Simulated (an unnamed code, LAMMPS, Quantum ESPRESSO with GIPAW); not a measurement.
# 29Si and 17O NMR of a model of silicate glass, part 3 of 3

LAMMPS, the unnamed code and Quantum ESPRESSO with GIPAW; PBE.

So far. Step 3 (Field gradients): Valence density in the ac plane at fractional y = 0.789, with atoms of Si and K and O within 0.2 Å of it. It is the smooth field of the valence electrons, not physical close to the nuclei.

**5. Magnetic response**

Level of this step: DFT, PBE, plane-wave PAW (pslibrary 1.0.0 recipes), scalar-relativistic, GIPAW shieldings (Quantum ESPRESSO with GIPAW).

A weak, long-wave magnetic field induces currents, and the field that they make at each nucleus is its shielding.

Contents of nmr.in:

```
&inputgipaw
  job = 'nmr'
  prefix = 'x'
  tmp_dir = './tmp/'
  restart_mode = 'from_scratch'
  verbosity = 'low'
  q_gipaw = 0.01
  spline_ps = .true.
  conv_threshold = 1.0d-12
  use_nmr_macroscopic_shape = .false.
  pawproj(1) = .true.
  pawproj(2) = .true.
  pawproj(3) = .true.
/
```

Launch:

```console
$ mpirun -np 4 gipaw.x -in nmr.in > nmr.out
```

Output:

```text
[banner, memory and clock lines left out]
[a note of our patched build left out]

     Parallelizing q-star over 1 images

     IMPORTANT: XC functional enforced from input :
     Exchange-correlation= PBE
                           (   1   4   3   4   0   0   0)
     Any further DFT definition will be discarded
     Please, verify this is what you really want

     Check: negative core charge=   -0.000003
[...]
projs nearly linearly dependent: l=0  n1,n2= 1, 2  s=  0.99585241
[...]
alpha_pv=     58.3062 eV

     spline_ps is .false., expect some extrapolation errors

     q-space interpolation up to    60.00 Rydberg

     GIPAW job: nmr
     NMR macroscopic correction: no
[...]
Computing the magnetic susceptibility     isolve=0    ethr=  0.1000E-11
     Starting from scratch
     k-point #    1 of     4      pool #  1
[...]
End of magnetic susceptibility calculation

     f-sum rule (1st term):
          -160.0208          0.0037          0.0077
             0.0038       -160.0341         -0.0078
             0.0076         -0.0077       -160.0562

     f-sum rule (2nd term):
            -2.7446          0.0032         -0.0031
             0.0033         -2.7279          0.0089
            -0.0031          0.0091         -2.7313

     f-sum rule (should be  -162.7735):
          -162.7654          0.0069          0.0046
             0.0071       -162.7620          0.0011
             0.0045          0.0014       -162.7875

[... susceptibilities left out ...]
     Contributions to the NMR chemical shifts: -------------------------------

     Macroscopic shape contribution in ppm:                    0.00
             0.0000          0.0000          0.0000
             0.0000          0.0000          0.0000
             0.0000          0.0000          0.0000

     Core contribution in ppm:

     Atom  1  Si  pos: (  0.314955  0.473706  0.778546)  core sigma:         837.79
     Atom  2  Si  pos: (  0.134719  0.848930  0.603518)  core sigma:         837.79
     Atom  3  Si  pos: (  0.563267  1.031920  0.148926)  core sigma:         837.79
     Atom  4  Si  pos: (  0.178565  0.187296  0.451693)  core sigma:         837.79
     Atom  5  K   pos: (  0.959890  0.803925  1.180155)  core sigma:        1193.41
     Atom  6  K   pos: (  0.863395  0.284771  0.990559)  core sigma:        1193.41
     Atom  7  K   pos: (  1.073665  0.068052  1.518320)  core sigma:        1193.41
     Atom  8  K   pos: (  0.548970  0.873127  0.925634)  core sigma:        1193.41
     Atom  9  K   pos: (  0.407100  0.614964  0.263935)  core sigma:        1193.41
     Atom 10  K   pos: (  0.634953  0.159380  0.563789)  core sigma:        1193.41
     Atom 11  K   pos: (  0.273011  0.290808 -0.105611)  core sigma:        1193.41
     Atom 12  K   pos: (  0.812932  0.665485  0.551163)  core sigma:        1193.41
     Atom 13  O   pos: (  0.915164  0.969244  0.843062)  core sigma:         271.07
     Atom 14  O   pos: (  0.334613  0.139513  0.283855)  core sigma:         271.07
     Atom 15  O   pos: (  0.746187  0.152887  1.318648)  core sigma:         271.07
     Atom 16  O   pos: (  1.107705  0.880733  0.524658)  core sigma:         271.07
     Atom 17  O   pos: (  0.677211  0.877945  0.277876)  core sigma:         271.07
[...]
Atom 24  O   pos: (  0.164675  0.403828  0.935951)  core sigma:         271.07

     Bare contribution in ppm:

     Atom  1  Si  pos: (  0.314955  0.473706  0.778546)  bare sigma:         -27.04
[...]
Atom  2  Si  pos: (  0.134719  0.848930  0.603518)  bare sigma:         -27.22
[...]
Atom  3  Si  pos: (  0.563267  1.031920  0.148926)  bare sigma:         -27.19
[...]
Atom  4  Si  pos: (  0.178565  0.187296  0.451693)  bare sigma:         -26.42
[...]
Atom  5  K   pos: (  0.959890  0.803925  1.180155)  bare sigma:         116.76
[...]
Total NMR chemical shifts in ppm: ---------------------------------------
     (adopting the Simpson convention for anisotropy and asymmetry)-----------

     Atom  1  Si  pos: (  0.314955  0.473706  0.778546)  Total sigma:         403.04
[...]
Si      1    anisotropy:    113.17    eta:    0.5373
[...]
Atom  2  Si  pos: (  0.134719  0.848930  0.603518)  Total sigma:         399.96
[...]
Si      2    anisotropy:    108.43    eta:    0.5314
[...]
Atom  3  Si  pos: (  0.563267  1.031920  0.148926)  Total sigma:         388.20
[...]
Si      3    anisotropy:    -93.47    eta:    0.2884
[...]
Atom  4  Si  pos: (  0.178565  0.187296  0.451693)  Total sigma:         413.57
[...]
Si      4    anisotropy:    103.57    eta:    0.1186
[...]
Atom  5  K   pos: (  0.959890  0.803925  1.180155)  Total sigma:        1164.85
[...]
K       5    anisotropy:     77.81    eta:    0.7292
[...]
Atom  6  K   pos: (  0.863395  0.284771  0.990559)  Total sigma:        1155.45
[...]
K       6    anisotropy:     34.20    eta:    0.6744
[...]
Atom  7  K   pos: (  1.073665  0.068052  1.518320)  Total sigma:        1148.53
[...]
K       7    anisotropy:     58.45    eta:    0.8723
[...]
Atom  8  K   pos: (  0.548970  0.873127  0.925634)  Total sigma:        1177.24
[...]
K       8    anisotropy:    -78.23    eta:    0.6235
[...]
Atom  9  K   pos: (  0.407100  0.614964  0.263935)  Total sigma:        1179.42
[...]
K       9    anisotropy:    -53.15    eta:    0.6275
[...]
Atom 10  K   pos: (  0.634953  0.159380  0.563789)  Total sigma:        1171.70
[...]
K      10    anisotropy:    -30.20    eta:    0.7024
[...]
Atom 11  K   pos: (  0.273011  0.290808 -0.105611)  Total sigma:        1155.12
[...]
K      11    anisotropy:    114.42    eta:    0.1749
[...]
Atom 12  K   pos: (  0.812932  0.665485  0.551163)  Total sigma:        1158.24
[...]
K      12    anisotropy:     54.72    eta:    0.7214
[...]
Atom 13  O   pos: (  0.915164  0.969244  0.843062)  Total sigma:         138.43
[...]
O      13    anisotropy:    -15.38    eta:    0.4879
[...]
Atom 14  O   pos: (  0.334613  0.139513  0.283855)  Total sigma:         174.77
[...]
O      14    anisotropy:     74.51    eta:    0.0676
[...]
Atom 15  O   pos: (  0.746187  0.152887  1.318648)  Total sigma:         132.27
[...]
O      15    anisotropy:    -39.08    eta:    0.8944
[...]
Atom 16  O   pos: (  1.107705  0.880733  0.524658)  Total sigma:         124.28
[...]
O      16    anisotropy:     36.54    eta:    0.4133
[...]
Atom 17  O   pos: (  0.677211  0.877945  0.277876)  Total sigma:         140.10
[...]
O      17    anisotropy:     34.97    eta:    0.6689
[...]
Atom 18  O   pos: (  0.961388  0.334662  0.502969)  Total sigma:         152.53
[...]
O      18    anisotropy:     44.00    eta:    0.7698
[...]
Atom 19  O   pos: (  0.536143  0.456212  0.839892)  Total sigma:         161.28
[...]
O      19    anisotropy:    -17.40    eta:    0.6666
[...]
Atom 20  O   pos: (  0.551880  0.944108  1.289758)  Total sigma:         131.95
[...]
O      20    anisotropy:     51.32    eta:    0.4336
[...]
Atom 21  O   pos: (  0.273120  0.704523  0.733802)  Total sigma:         166.60
[...]
O      21    anisotropy:     44.31    eta:    0.6593
[...]
Atom 22  O   pos: (  0.285274  0.364543  0.567259)  Total sigma:         177.95
[...]
O      22    anisotropy:     61.19    eta:    0.2759
[...]
Atom 23  O   pos: (  0.264846  1.051450  0.625060)  Total sigma:         173.07
[...]
O      23    anisotropy:     60.62    eta:    0.4986
[...]
Atom 24  O   pos: (  0.164675  0.403828  0.935951)  Total sigma:         133.94
[...]
O      24    anisotropy:    -45.39    eta:    0.8964
[...]
```

Hardware: 4 MPI ranks of Arm Neoverse V1, shared host.

This build of gipaw.x prints that it isn't audited and that its numbers are no references by themselves.

The f-sum rule, a check on cutoff and mesh, is missed by at most 0.014 electrons on its diagonal, or 5.8e-4 an atom.

**6. NMR parameters atom by atom**

To read the numbers as a spectroscopist would, each atom is sorted by its first and second neighbours.

Shifts follow from reference lines fitted to measured solids with this functional and these files. 29Si: δ = (307.6 − σ) / 1.246, zero at TMS, fitted to 11 measured sites in Al2Si2O5(OH)4, Al2SiO5, BaSiO3, Li2Si2O5, LiAlSi2O6, Mg3Si4O10(OH)2, Na2Si2O5, SiO2 and SrLi2SiO4 and others, with a scatter of 1.4 ppm (standard error over the points kept). Those crystals were relaxed in atoms and cell by the unnamed code on the PAW set used for this model (soft_1). The σ that goes into the line is σ_iso plus the shape term of a spherical sample, 7.6 ppm here. The silicon line rests on four-coordinate oxides alone.

The shieldings hold no macroscopic shape term. Neighbours count within bond cut-offs, each next neighbour once, also across a shared edge; Qn counts bridges to any network cation, and angles are those at anions between two network cations; modifiers count anions within a fixed reach (Li 2.6, Na and Ca 3.0, Sr 3.2, Ba 3.4, K 3.45 Å to O), and bonds to H stay out of an anion's mean; (×n) marks like atoms. Qn is a tetrahedron with n bridging anions; a number in brackets is a coordination number. C_Q is for 17O and 39K.

| atom | surroundings | further | mean bond (Å) | bridge angle (°) | σ_iso (ppm) | span (ppm) | δ_iso (ppm) | C_Q (MHz) | η_Q |
| --- | --- | --- | --- | --- | --- | --- | --- | --- | --- |
| Si1 | Q2 | next 2 Si | 1.656 | 144 | 403.0 | 133.4 | -82.7 | - | - |
| Si2 | Q2 | next 2 Si | 1.656 | 134 | 400.0 | 127.6 | -80.2 | - | - |
| Si3 | Q1 | next 1 Si | 1.663 | 155 | 388.2 | 102.5 | -70.8 | - | - |
| Si4 | Q3 | next 3 Si | 1.651 | 142 | 413.6 | 107.7 | -91.1 | - | - |
| K5 | K[6] | - | 2.924 | - | 1164.8 | 96.7 | - | 7.34 | 0.55 |
| K6 | K[5] | - | 2.751 | - | 1155.4 | 41.9 | - | -3.00 | 0.69 |
| K7 | K[6] | - | 2.851 | - | 1148.5 | 75.4 | - | -5.43 | 0.45 |
| K8 | K[5] | - | 2.842 | - | 1177.2 | 94.5 | - | -5.18 | 0.75 |
| K9 | K[5] | - | 2.880 | - | 1179.4 | 64.3 | - | 5.68 | 0.54 |
| K10 | K[6] | - | 2.881 | - | 1171.7 | 37.3 | - | -3.21 | 0.92 |
| K11 | K[5] | - | 2.807 | - | 1155.1 | 121.1 | - | -8.54 | 0.46 |
| K12 | K[5] | - | 2.811 | - | 1158.2 | 67.9 | - | -4.58 | 0.60 |
| O13 | non-bridging Si-O | near 5 K | 1.630 | - | 138.4 | 17.9 | - | -2.97 | 0.23 |
| O14 | bridging Si-O-Si | near 4 K | 1.694 | 155 | 174.8 | 76.2 | - | -5.73 | 0.16 |
| O15 | non-bridging Si-O | near 4 K | 1.637 | - | 132.3 | 50.7 | - | -2.70 | 0.36 |
| O16 | non-bridging Si-O | near 3 K | 1.598 | - | 124.3 | 41.6 | - | -2.93 | 0.29 |
| O17 | non-bridging Si-O | near 5 K | 1.632 | - | 140.1 | 42.8 | - | -2.60 | 0.42 |
| O18 | non-bridging Si-O | near 3 K | 1.598 | - | 152.5 | 55.3 | - | -2.91 | 0.11 |
| O19 | non-bridging Si-O | near 5 K | 1.627 | - | 161.3 | 21.3 | - | -2.65 | 0.17 |
| O20 | non-bridging Si-O | near 5 K | 1.651 | - | 131.9 | 58.7 | - | -2.95 | 0.44 |
| O21 | bridging Si-O-Si | near 2 K | 1.688 | 142 | 166.6 | 54.0 | - | -5.25 | 0.25 |
| O22 | bridging Si-O-Si | near 2 K | 1.684 | 146 | 177.9 | 66.8 | - | -5.71 | 0.19 |
| O23 | bridging Si-O-Si | near 2 K | 1.692 | 125 | 173.1 | 70.7 | - | -4.75 | 0.51 |
| O24 | non-bridging Si-O | near 3 K | 1.616 | - | 133.9 | 59.0 | - | -2.93 | 0.14 |

Gathered by surroundings (P_Q = |C_Q| (1 + η²/3)^½):

```
nucleus       surroundings  atoms  scale  mean (ppm)       range (ppm)  mean P_Q (MHz)
   29Si                 Q1      1  δ_iso       -70.8                 -               -
   29Si                 Q2      2  δ_iso       -81.4    -82.7 to -80.2               -
   29Si                 Q3      1  δ_iso       -91.1                 -               -
    17O  non-bridging Si-O      8  σ_iso       139.3    124.3 to 161.3            2.87
    17O   bridging Si-O-Si      4  σ_iso       173.1    166.6 to 177.9            5.44
    39K               K[6]      3  σ_iso      1161.7  1148.5 to 1171.7            5.65
    39K               K[5]      5  σ_iso      1165.1  1155.1 to 1179.4            5.70
```

Simulated spectrum: 29Si MAS at 10 kHz, 7.05 T (59.7 MHz), lines broadened by 4 ppm; rigid lattice, with dipolar and J couplings left out.

δ (ppm), intensity and a bar:
```
    -54.0       0.00 
    -55.5       0.00 
    -57.0       0.00 
    -58.6       0.00 
    -60.1       0.01 
    -61.7       0.01 
    -63.2       0.01 
    -64.8       0.02 #
    -66.3       0.05 #
    -67.9       0.17 #####
    -69.4       0.48 ##############
    -70.8       0.67 ####################
    -71.0       0.66 ####################
    -72.5       0.40 ############
    -74.1       0.14 ####
    -75.6       0.08 ##
    -77.2       0.18 #####
    -78.7       0.51 ###############
    -80.2       0.90 ###########################
    -81.4       1.00 ##############################
    -81.8       0.99 ##############################
    -83.3       0.75 ######################
    -84.9       0.34 ##########
    -86.4       0.13 ####
    -88.0       0.17 #####
    -89.5       0.43 #############
    -91.1       0.67 ####################
    -92.6       0.45 ##############
    -94.2       0.16 #####
    -95.7       0.04 #
    -97.3       0.02 #
    -98.8       0.01 
   -100.4       0.01 
   -101.9       0.01 
   -103.4       0.00 
   -105.0       0.00 
   -106.5       0.00 
   -108.0       0.00
```

Well-separated maxima, weaker and overlapping ones left out (ppm: height): -70.8: 0.67, -81.4: 1.00, -91.1: 0.67.

**7. Summary of results**

```json
{
 "non-bridging anions per network cation": "2.00",
 "29Si in Q1": "1 atom, mean δ_iso -70.8 ppm",
 "29Si in Q2": "2 atoms, mean δ_iso -81.4 ppm",
 "29Si in Q3": "1 atom, mean δ_iso -91.1 ppm",
 "17O, non-bridging Si-O": "8 atoms, mean σ_iso 139.3 ppm, mean P_Q 2.87 MHz",
 "17O, bridging Si-O-Si": "4 atoms, mean σ_iso 173.1 ppm, mean P_Q 5.44 MHz",
 "39K, K with 6 neighbours": "3 atoms, mean σ_iso 1161.7 ppm, mean P_Q 5.65 MHz",
 "39K, K with 5 neighbours": "5 atoms, mean σ_iso 1165.1 ppm, mean P_Q 5.70 MHz"
}
```

What this shows: The 24 atoms fall into 7 classes of surroundings; 29Si covers δ_iso -91.1 to -70.8 ppm over Q1, Q2 and Q3. The mean 29Si shift falls with the number of bridging anions, by 10 to 11 ppm per bridge from Q1 to Q3, the order on which Qn assignments rest, though with so few atoms angles weigh in as well. Non-bridging oxygens have smaller couplings than bridging ones (mean P_Q 2.9 against 5.4 MHz), as their bonds to the modifiers are more ionic. The 39K classes overlap, and bond length explains only part of their spread (correlation with the shift (read from the shieldings) -0.49 over 8 atoms). Over the 5 sites of class K[5], σ_iso rises with the mean bond length, by 2.2 ppm for each 0.01 Å (correlation +0.86; few points, so a rough guide). The cell grew by 15.2 % in volume. The shares of structural units belong to this one small cell, cooled at 20 K/ps, and are not those of a real glass; strain and the lack of motion tend to raise C_Q of tetrahedral and modifier sites. In tests on four oxide crystals this set-up gave field gradients 4 to 9 % above those of a second PAW code at oxygen, and 6 % below at Al in corundum. The k mesh (2×2×2, shifted) is coarse and was not converged for this cell.

[Banner, clock, file and message-heading lines were taken out of the pw.x and gipaw.x logs.]

[Logs are printed without paths, hosts, clocks, repeated set-up lines and the standing remarks that a program may print on its own settings, such as how far it seeks lower states.]

[Hosts, paths, dates, database ids (printed as entryN), source tags and the programs' standing remarks are cut or masked in the printed files.]

[Where a shifted k mesh is named, it is that of the shielding runs; field gradients and relaxations by the unnamed code can have run on the unshifted mesh.]

[This study's Quantum ESPRESSO runs used a patched development version (8.0dev).]
